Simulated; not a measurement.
# Simulated STM of Cr(100)-p(2x2)-Bi surface alloy, part 3 of 4

Aim: Tersoff-Hamann images and vacuum spectra of Cr(100)-p(2x2)-Bi surface alloy.

Plane-wave DFT, PBE, built-in PAW (the session's first sound run).

So far, work function, upper face (eV): step 2 (relaxation) 3.77.

### Step 3. Images and spectra (continued)

Level of this step: plane-wave DFT, PBE, built-in PAW; Tersoff-Hamann images.

Spin density in the ca plane at fractional y = 0.500, with atoms of Cr and Bi within 0.2 Å of it.

Ten even steps from '0' (0.0 e/Å³) to '9' (3.4 e/Å³), each cell a mean:
```
00003651000013200001363000000000000000000000
00001110000000000000110000000000000000000000
00000000000000000000000000000000000000000000
00000000000000000000000000000000000000000000
00000000000000000000000000000000000000000000
00001110000000000000000000000000000000000000
00003751000013200000000000000000000000000000
00014961000024310000000000000000000000000000
00002321000011100000000000000000000000000000
00000000000000000000000000000000000000000000
00000000000000000000000000000000000000000000
00000000000000000000000000000000000000000000
00000000000000000000000000000000000000000000
00002321000011100000231000000000000000000000
00004961000025300001584100000000000000000000
```
Columns run along c (16.0 Å, from fractional 0.28 to 0.97 of the cell), rows up along a (5.8 Å). Atoms in or near the plane, at fractional coordinates: Cr at (0.37, 0.00), Cr at (0.37, 0.50), Cr at (0.49, 0.00), Cr at (0.49, 0.50), Cr at (0.61, 0.00), Bi at (0.65, 0.50).

Band density in the ca plane at fractional y = 0.500, with atoms of Cr and Bi within 0.2 Å of it.

Values in Å⁻³, 8 rows by 16 columns, each cell a mean:
```
0.01 0.05 0.07 0.00 0.04 0.03 0.00 0.06 0.03 0.00 0.00 0.00 0.00 0.00 0.00 0.00
0.00 0.01 0.01 0.00 0.01 0.01 0.00 0.00 0.01 0.00 0.00 0.00 0.00 0.00 0.00 0.00
0.00 0.01 0.01 0.00 0.01 0.01 0.00 0.00 0.01 0.01 0.00 0.00 0.00 0.00 0.00 0.00
0.01 0.07 0.10 0.00 0.07 0.07 0.01 0.00 0.00 0.01 0.00 0.00 0.00 0.00 0.00 0.00
0.01 0.05 0.07 0.00 0.04 0.04 0.00 0.00 0.00 0.01 0.00 0.00 0.00 0.00 0.00 0.00
0.00 0.01 0.01 0.00 0.01 0.01 0.00 0.00 0.01 0.00 0.00 0.00 0.00 0.00 0.00 0.00
0.00 0.01 0.01 0.00 0.01 0.01 0.00 0.01 0.01 0.00 0.00 0.00 0.00 0.00 0.00 0.00
0.01 0.08 0.11 0.01 0.06 0.05 0.01 0.10 0.05 0.00 0.00 0.00 0.00 0.00 0.00 0.00
```
Columns run along c (16.0 Å, from fractional 0.28 to 0.97 of the cell), rows up along a (5.8 Å). Atoms in or near the plane, at fractional coordinates: Cr at (0.37, 0.00), Cr at (0.37, 0.50), Cr at (0.49, 0.00), Cr at (0.49, 0.50), Cr at (0.61, 0.00), Bi at (0.65, 0.50).

Band density in the ca plane at fractional y = 0.500, with atoms of Cr and Bi within 0.2 Å of it.

Values in units of 1e-1 Å⁻³, 8 rows by 16 columns, each cell a mean:
```
0.1 2.4 3.4 0.2 2.3 2.0 0.2 3.2 1.4 0.1 0.0 0.0 0.0 0.0 0.0 0.0
0.1 0.4 0.4 0.2 0.3 0.3 0.2 0.3 0.2 0.1 0.0 0.0 0.0 0.0 0.0 0.0
0.1 0.5 0.5 0.2 0.4 0.4 0.3 0.1 0.2 0.2 0.0 0.0 0.0 0.0 0.0 0.0
0.2 3.7 5.5 0.2 3.2 3.3 0.3 0.1 0.1 0.2 0.1 0.0 0.0 0.0 0.0 0.0
0.2 2.5 3.5 0.2 2.1 2.2 0.3 0.1 0.1 0.2 0.1 0.0 0.0 0.0 0.0 0.0
0.1 0.4 0.4 0.2 0.3 0.3 0.2 0.2 0.2 0.2 0.0 0.0 0.0 0.0 0.0 0.0
0.1 0.5 0.6 0.2 0.4 0.4 0.2 0.5 0.3 0.1 0.0 0.0 0.0 0.0 0.0 0.0
0.1 3.6 5.3 0.2 3.5 3.0 0.2 5.2 2.1 0.1 0.0 0.0 0.0 0.0 0.0 0.0
```
Columns run along c (16.0 Å, from fractional 0.28 to 0.97 of the cell), rows up along a (5.8 Å). Atoms in or near the plane, at fractional coordinates: Cr at (0.37, 0.00), Cr at (0.37, 0.50), Cr at (0.49, 0.00), Cr at (0.49, 0.50), Cr at (0.61, 0.00), Bi at (0.65, 0.50).

By hand: a state at energy E under a flat barrier decays with κ = 0.512 √(barrier in eV) Å⁻¹. For the window at +0.3 V the mean barrier is 3.76 − (+0.15) = 3.61 eV, so κ = 0.97 Å⁻¹ for states at the zone centre; the fit gives 1.11 Å⁻¹. It is larger, as for states with momentum along the surface, which decay faster.

Over the biases and setpoints the corrugation runs from 0.11 to 0.95 Å.

### Step 4. Varying the input

A run with a changed input: it repeats the earlier run that gave the images with kpoints.mp_grid.grid from [10, 10, 1] to [3, 3, 1]; its output block differs too.

input.yaml reads:

```yaml
crystal:
  lattice:
    - [5.76, 0.0, 0.0]
    - [0.0, 5.76, 0.0]
    - [0.0, 0.0, 23.204]
  atoms:
    - { symbol: Cr, position: [0.0, 0.0, 0.3663161524], spin: 2.0 }
    - { symbol: Cr, position: [0.0, 0.5, 0.3663161524], spin: 2.0 }
    - { symbol: Cr, position: [0.5, 0.0, 0.3663161524], spin: 2.0 }
    - { symbol: Cr, position: [0.5, 0.5, 0.3663161524], spin: 2.0 }
    - { symbol: Cr, position: [0.25, 0.25, 0.4283744182], spin: -2.0 }
    - { symbol: Cr, position: [0.25, 0.75, 0.4283744182], spin: -2.0 }
    - { symbol: Cr, position: [0.75, 0.25, 0.4283744182], spin: -2.0 }
    - { symbol: Cr, position: [0.75, 0.75, 0.4283744182], spin: -2.0 }
    - { symbol: Cr, position: [0.0, 0.0, 0.4906432641], spin: 2.0 }
    - { symbol: Cr, position: [0.0, 0.5, 0.4901526014], spin: 2.0 }
    - { symbol: Cr, position: [0.5, 0.0, 0.4901526014], spin: 2.0 }
    - { symbol: Cr, position: [0.5, 0.5, 0.491682958], spin: 2.0 }
    - { symbol: Cr, position: [0.2503234832, 0.2503234832, 0.5536121956], spin: -2.0 }
    - { symbol: Cr, position: [0.2503234832, 0.7496765168, 0.5536121956], spin: -2.0 }
    - { symbol: Cr, position: [0.7496765168, 0.2503234832, 0.5536121956], spin: -2.0 }
    - { symbol: Cr, position: [0.7496765168, 0.7496765168, 0.5536121956], spin: -2.0 }
    - { symbol: Cr, position: [0.0, 0.0, 0.6118325454], spin: 2.0 }
    - { symbol: Cr, position: [0.0, 0.5, 0.6113978065], spin: 2.0 }
    - { symbol: Cr, position: [0.5, 0.0, 0.6113978065], spin: 2.0 }
    - { symbol: Bi, position: [0.5, 0.5, 0.6471102766] }
magnetization:
  spin_polarized: true
kpoints:
  mp_grid: { grid: [3, 3, 1] }
hamiltonian:
  xc: pbe
scf:
  occupations: { method: fermi_dirac, width: 0.05 }
  convergence: { dr2_threshold: 1.0e-09 }
  n_extra_bands: 38
efield:
  axis: 3
  dipole_correction: true
  ramp_position: 0.97
  ramp_width: 0.06
output:
  band_densities: [{ e_range: [-1.0, 0] }, { e_range: [0, 1.0] }]
  write_potential: true
  write_density: true
  volumetric_format: npy
```

Command:

```bash
$ dft run input.yaml --threads 4 --pin off --max-ram 12288MiB --backend cpu --events-out ev --progress --plain --runs-dir out
```

Numbers of over 12 decimals in the logs are rounded to 6 here.

The log of the run:

```text
[...]
Crystal: 20 atoms, lattice volume = 769.853 Å³
Basis set: ecut = 420 eV, 15129 PW (Γ)
Bands: 179, of which v1, the nominal top of the filled ones, is band 141 counted from 1 (140 counted from 0)
Symmetry: 8 space group operations
k-points: 3 of 9
[...]
Starting moments: Σ|m| = 38 μB on 19 of 20 sites
[...]
SCF iter   1: F=—  HF=-76602.794572 eV  |F-HF|=—  |Δ(HF+E_count)|=         —  Δρ=7.10e-2 (↑6.58e-2 ↓7.10e-2)  dr2=1.36e2  dr2_m=9.83e0  M=8.374 μB ∫|m|=21.685 μB  β_m=0.76  ethr=3.10e-3  p=-0.000 e·Å  D=-1.29e-6 V/Å  ΔV_dip=0.00 eV  dr2_dipole=1.14e-1  V_vac-E_F(+/−)=6.20/6.20 eV  ⟨swp⟩=10.0  Hψ=5425  notcnv=0
[...]
SCF iter  17: F=-76562.716345 eV  HF=-76562.716345 eV  |F-HF|=3.64e-10  |Δ(HF+E_count)|=  4.37e-11  Δρ=1.35e-7 (↑1.27e-7 ↓1.35e-7)  dr2=6.69e-10  dr2_m=1.55e-11  M=12.408 μB ∫|m|=39.744 μB  ethr=1.00e-12  p=0.002 e·Å  D=5.01e-4 V/Å  ΔV_dip=-0.01 eV  dr2_dipole=2.65e-11  V_vac-E_F(+/−)=3.75/3.76 eV  ⟨swp⟩=12.3  Hψ=4026  notcnv=0
SCF 1 converged in 17 iterations: F = -76562.716345 eV  dr2 = 6.69e-10
[...]
SCF converged after 17 iterations
Magnetization: 12.4079 μB (146.7040 up, 134.2960 down)
Absolute magnetization: 39.7445 μB (∫|ρ↑−ρ↓|, with the PAW one-centre terms)
[...]
Per-site moments (μB) at R_I (Å): [(2.617151, 1.028838), (2.614461, 1.028838), (2.614461, 1.028838), (2.638347, 1.028838), (-1.580312, 1.027293), (-1.580312, 1.027293), (-1.580312, 1.027293), (-1.580312, 1.027293), (1.259496, 1.030003), (1.359197, 1.027293), (1.359197, 1.027293), (1.350041, 1.027238), (-1.515123, 1.005782), (-1.515123, 1.005782), (-1.515123, 1.005782), (-1.515123, 1.005782), (2.452650, 1.008981), (2.255332, 1.005782), (2.255332, 1.005782), (-0.011072, 1.226682)]
Free energy (F): -76562.716345 eV
[...]
Internal energy: -76562.625496 eV  (E = F + TS)
E sigma→0 (E₀):  -76562.670921 eV
Entropy (-TS):   -0.090849 eV (-4.542 meV/atom)
Fermi energy:    3.631466 eV
Dipole field:    D = 0.000497 V/Å  (p = 0.002115 e·Å, saw-weighted, corrected)
Work function:   Φ+ = 3.7525 eV   Φ− = 3.7641 eV
[...]
--- Band table (eV; the first three rows and the last of 6) ---
  k-point 0 ↑: bands = [... 137 lower, 2.8560, 3.1345, 3.2812, 3.2812, 3.4888, 3.5551, 3.5551, 3.5999, ... 34 higher]
  k-point 1 ↑: bands = [... 137 lower, 2.9043, 2.9791, 3.0556, 3.0963, 3.2072, 3.2509, 3.2918, 3.3352, ... 34 higher]
  k-point 2 ↑: bands = [... 137 lower, 2.7230, 2.7674, 2.7872, 2.7979, 2.8415, 2.8556, 3.0004, 3.0430, ... 34 higher]
  k-point 2 ↓: bands = [... 137 lower, 4.2936, 4.3309, 4.5200, 4.5288, 4.5532, 4.5858, 4.6229, 4.6345, ... 34 higher]
--- Band densities, each state counted as filled ---
  window                                       electrons  max residual (eV)  cut levels
  e_range: [-1, 0]                  13.111111 + 7.888889             2.2e-6           0
  e_range: [0, 1]                  11.666667 + 11.000000             3.5e-4           0
```

The job ended after 42 s (4 threads of Intel Xeon Platinum 8375C at 2.90GHz (Ice Lake), shared host; peak memory 3.1 GiB; 2.7 min of CPU time).

| quantity | this run | earlier run | difference |
| --- | --- | --- | --- |
| work function, upper face (eV) | 3.753 | 3.758 | -0.0056 |
| dipole along the normal (e·Å) | 0.002115 | -0.007639 | 0.0098 |
| total moment (μB) | 12.41 | 12.32 | 0.091 |
| decay constant at -1 V (Å⁻¹) | 1.097 | 1.101 | -0.0041 |
| corrugation at -1 V, setpoint from 2.5 Å (Å) | 0.5485 | 0.5315 | 0.017 |
| corrugation at -1 V, setpoint from 2.5 Å, polarised tip (Å) | 0.4333 | 0.4162 | 0.017 |
| decay constant at +1 V (Å⁻¹) | 1.001 | 0.9891 | 0.012 |
| corrugation at +1 V, setpoint from 2.5 Å (Å) | 0.5237 | 0.5386 | -0.015 |

What moves beyond 0.01 in its unit (for the dipole 0.5 % and 5e-5 e·Å, for corrugations under 0.1 Å a tenth of their size): dipole along the normal (+0.00975 e·Å), total moment (+0.0907 μB), corrugation at -1 V, setpoint from 2.5 Å, polarised tip (+0.0171 Å), corrugation at -1 V, setpoint from 2.5 Å (+0.017 Å) and corrugation at +1 V, setpoint from 2.5 Å (-0.0149 Å), among others.

The change shows in the results, which are not taken further.

(Continued in part 4 of 4.)

[Logs are printed without paths, hosts, clocks, repeated set-up lines and the standing remarks that a program may print on its own settings, such as how far it seeks lower states.]

[Hosts, paths, dates, database ids (printed as entryN), source tags and the programs' standing remarks are cut or masked in the printed files.]
